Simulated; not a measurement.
# IrCl3 monolayer in a perpendicular field, part 3 of 3

What dipole does a perpendicular field induce in the IrCl3 monolayer, and does the gap follow? A positive field points along +c.

Plane-wave DFT, PBE-D3(BJ), built-in PAW.

So far, gap on the k-mesh (eV): step 2 (relaxation) 2.08; step 3 (atoms held, field 0) 2.07.

### 5. Atoms held, field -0.1 V/Å

The input, input.yaml:

```yaml
crystal:
  lattice:
    - [6.0647378629, 0.0, 0.0]
    - [-3.0323689315, 5.2522170566, 0.0]
    - [0.0, 0.0, 20.5983155421]
  atoms:
    - { symbol: Cl, position: [0.648807892, 0.0, 0.4369289315] }
    - { symbol: Cl, position: [0.0, 0.648807892, 0.4369289315] }
    - { symbol: Cl, position: [0.351192108, 0.351192108, 0.4369289315] }
    - { symbol: Ir, position: [0.3333333333, 0.6666666667, 0.5] }
    - { symbol: Ir, position: [0.6666666667, 0.3333333333, 0.5] }
    - { symbol: Cl, position: [0.351192108, 0.0, 0.5630710685] }
    - { symbol: Cl, position: [0.0, 0.351192108, 0.5630710685] }
    - { symbol: Cl, position: [0.648807892, 0.648807892, 0.5630710685] }
kpoints:
  mp_grid: { grid: [12, 12, 1] }
  band_path:
    path: [[0, 0, 0], [0.5, 0, 0], [0.33333333, 0.33333333, 0], [0, 0, 0]]
    npoints: 16
hamiltonian:
  xc: pbe
  dispersion: d3bj
scf:
  occupations: { method: fermi_dirac, width: 0.02585 }
  convergence: { dr2_threshold: 1.0e-10 }
efield:
  axis: 3
  dipole_correction: true
  ramp_position: 0.97
  ramp_width: 0.06
  amplitude: -0.1
output:
  write_potential: true
  write_density: true
  volumetric_format: npy
```

Started as:

```sh
dft run input.yaml --threads 2 --pin off --max-ram 3072MiB --backend cpu --events-out ev --progress --plain --runs-dir out
```

Numbers of over 12 decimals in the logs are rounded to 6 here.

The program printed:

```text
[...]
Crystal: 8 atoms, lattice volume = 656.125 Å³
Basis set: ecut = 420 eV, 12771 PW (Γ)
Bands: 46, of which v1, the nominal top of the filled ones, is band 38 counted from 1 (37 counted from 0)
Symmetry: 6 space group operations
k-points: 19 of 144 (time reversal used)
[...]
k-point 0: bands = [... 34 lower, -3.4617, -3.1836, -2.9091, -2.9091, -0.6120, -0.6120, -0.3622, -0.3622, ... 4 higher]
  k-point 1: bands = [... 34 lower, -3.4302, -3.1602, -2.9166, -2.9090, -0.6171, -0.6099, -0.4018, -0.3660, ... 4 higher]
  k-point 2: bands = [... 34 lower, -3.3680, -3.0892, -2.9334, -2.9027, -0.6289, -0.6082, -0.4883, -0.3799, ... 4 higher]
  k-point 18: bands = [... 34 lower, -3.3953, -3.0914, -2.8632, -2.8632, -0.6757, -0.5763, -0.5763, -0.3508, ... 4 higher]
[key lines of the parts left out:]
SCF converged after 11 iterations
Free energy (F): -30353.066517 eV
Fermi energy:    -1.765952 eV
Dipole field:    D = -0.019644 V/Å  (p = -0.071229 e·Å, saw-weighted, corrected)
```

It took 30 s on 2 threads of Intel Xeon Platinum 8559C (Emerald Rapids), shared host; peak memory 1.2 GiB.

The dipole is -0.0712 e·Å, and the gap 2.072 eV.

### 6. Response, atoms held

This step: plane-wave DFT, PBE-D3(BJ), built-in PAW; response to a field along the normal, atoms held.

The dipoles give the slope, and the difference of two potentials shows where the field is screened.

Numbers from this step:

- equivalent conductor thickness p/(ε₀AE): 4.046 Å
- distance between the outer atoms: 2.598 Å

The dipole of the cell by applied field:

```
applied field (V/Å)  dipole of the cell (e·Å)
            -0.1000                   -0.0712
             0.0000                    1.4e-6
             0.1000                    0.0712
```

Local field over the applied field, running mean. From the potentials at -0.1 and 0.1 V/Å; running mean over 2.5 Å. The local field over applied field by z:

z (Å), local field over applied field and a bar from the least value:
```
      4.5      1.000 ##############################
      5.0      0.998 ##############################
      5.5      0.994 ##############################
      6.0      0.983 #############################
      6.5      0.949 ############################
      7.0      0.871 ##########################
      7.5      0.736 #####################
      8.0      0.569 ###############
      8.5      0.398 ##########
      9.0      0.258 #####
      9.5      0.166 ##
     10.0      0.119 
     10.5      0.114 
     11.0      0.154 #
     11.5      0.236 ####
     12.0      0.367 #########
     12.5      0.535 ##############
     13.0      0.706 ####################
     13.5      0.848 #########################
     14.0      0.938 ############################
     14.5      0.978 #############################
     15.0      0.993 ##############################
     15.5      0.998 ##############################
     16.0      0.999 ##############################
     16.5      1.000 ##############################
```

Electrons, planar mean, per unit field. Induced electron density against z:

```
z (Å)  induced electron density (e/Å³ per V/Å)
 4.01                                   5.6e-7
 4.29                                   1.1e-6
 4.72                                   3.2e-6
 5.01                                   6.5e-6
 5.44                                   1.9e-5
 5.72                                   3.7e-5
 6.01                                   7.4e-5
 6.44                                   2.0e-4
 6.72                                   3.7e-4
 7.01                                   6.8e-4
 7.44                                  0.00158
 7.72                                  0.00250
 8.15                                  0.00350
 8.44                                  0.00279
 8.73                                  0.00193
 9.15                                  0.00108
 9.44                                   3.4e-5
 9.73                                  -9.8e-4
10.16                                  -8.2e-5
10.44                                   8.2e-5
10.87                                   9.8e-4
11.16                                  -3.4e-5
11.44                                 -0.00108
11.87                                 -0.00193
12.16                                 -0.00279
12.44                                 -0.00350
12.87                                 -0.00250
13.16                                 -0.00158
13.59                                  -6.8e-4
13.88                                  -3.7e-4
14.16                                  -2.0e-4
14.59                                  -7.4e-5
14.88                                  -3.7e-5
15.16                                  -1.9e-5
15.59                                  -6.5e-6
15.88                                  -3.2e-6
16.31                                  -1.1e-6
16.59                                  -5.6e-7
```

The smaller of the gaps on the path and on the k-mesh, counted as 0 under 0.03 eV. The gap stays at 2.07 eV for applied field from -0.1 to 0.1 V/Å.

By hand: between -0.1 and 0.1 V/Å the dipole changes by 0.1425 e·Å, a slope of 0.7123 e·Å²/V. A perfect conductor of thickness t has p = ε₀AEt, so t = 180.95 × 0.7123 / 31.853 = 4.05 Å (e/ε₀ = 180.95 V·Å, A in Å²).

The induced dipole is that of a conductor 4.05 Å thick.

### 7. Results

| Quantity | Value |
| --- | --- |
| gap without field | 2.07 eV |
| ionisation energy, upper face | 6.14 eV |
| electron affinity, upper face | 4.07 eV |
| equivalent conductor thickness, atoms held | 4.05 Å |

**Reading.** The induced dipole equals that of a perfect conductor 4.05 Å thick, while the outer atoms lie 2.60 Å apart; an out-of-plane ε follows only once a thickness t is chosen, by 1 − 1/ε = 4.05 Å / t. The gap stays within 0.01 eV of 2.07 eV over the fields run, up to 0.1 V/Å in size. Semilocal functionals give gaps that are too small, and excitons are not included. Spin-orbit coupling is left out, which matters for the bands of elements this heavy.

[Logs are printed without paths, hosts, clocks, repeated set-up lines and the standing remarks that a program may print on its own settings, such as how far it seeks lower states.]

[Hosts, paths, dates, database ids (printed as entryN), source tags and the programs' standing remarks are cut or masked in the printed files.]

[Maps of the electrostatic potential energy from the program leave out the sawtooth potential of an applied field or a dipole correction, so their vacuum need not be flat; planar profiles and work functions include it.]
